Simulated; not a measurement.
Records of electronic-structure calculations.

```
! title: The Ga2Se2 bilayer (AB) between two gates
! method: plane-wave DFT, PBE-D3(BJ), built-in PAW (set soft_1); PAW set soft_1 (and 2 further levels or steps)
! program: unnamed code
! settings of one run: cutoff 420 eV, 24×24×1 k-mesh, Fermi-Dirac occupations, smearing width 0.02585 eV, 2 layers, stack Ga2Se2 bilayer (AB), gates two, opposite, displacement field 0, PAW set soft 1, distance from the layer to a gate 5 Å
! cost: 9 runs, 30 min in all on 4 threads of Arm Neoverse V1, shared host (the runs of this entry)
! notes: The program’s warnings: xc potential rough in thin density. Spin-orbit coupling is left out.
! gap with uncharged gates: 1.50 eV
! electrostatic distance between the gates: 9.24 Å
! geometric distance between the gates: 22.8 Å
! gap at 3.62 V/nm: 1.39 eV
CELL_PARAMETERS angstrom
3.77113 0.00000 0.00000
-1.88557 3.26590 0.00000
0.00000 0.00000 54.95591
ATOMIC_POSITIONS crystal
Se 0.33333 0.66667 0.38394
Ga 0.00000 0.00000 0.40543
Ga 0.00000 0.00000 0.44992
Se 0.33333 0.66667 0.47134
Se 0.66667 0.33333 0.52864
Ga 0.33333 0.66667 0.55008
Ga 0.33333 0.66667 0.59457
Se 0.66667 0.33333 0.61606
```

[Logs are printed without paths, hosts, clocks, repeated set-up lines and the standing remarks that a program may print on its own settings, such as how far it seeks lower states.]

[Hosts, paths, dates, database ids (printed as entryN), source tags and the programs' standing remarks are cut or masked in the printed files.]

[Maps of the electrostatic potential energy from the program leave out the sawtooth potential of an applied field or a dipole correction, so their vacuum need not be flat; planar profiles and work functions include it.]
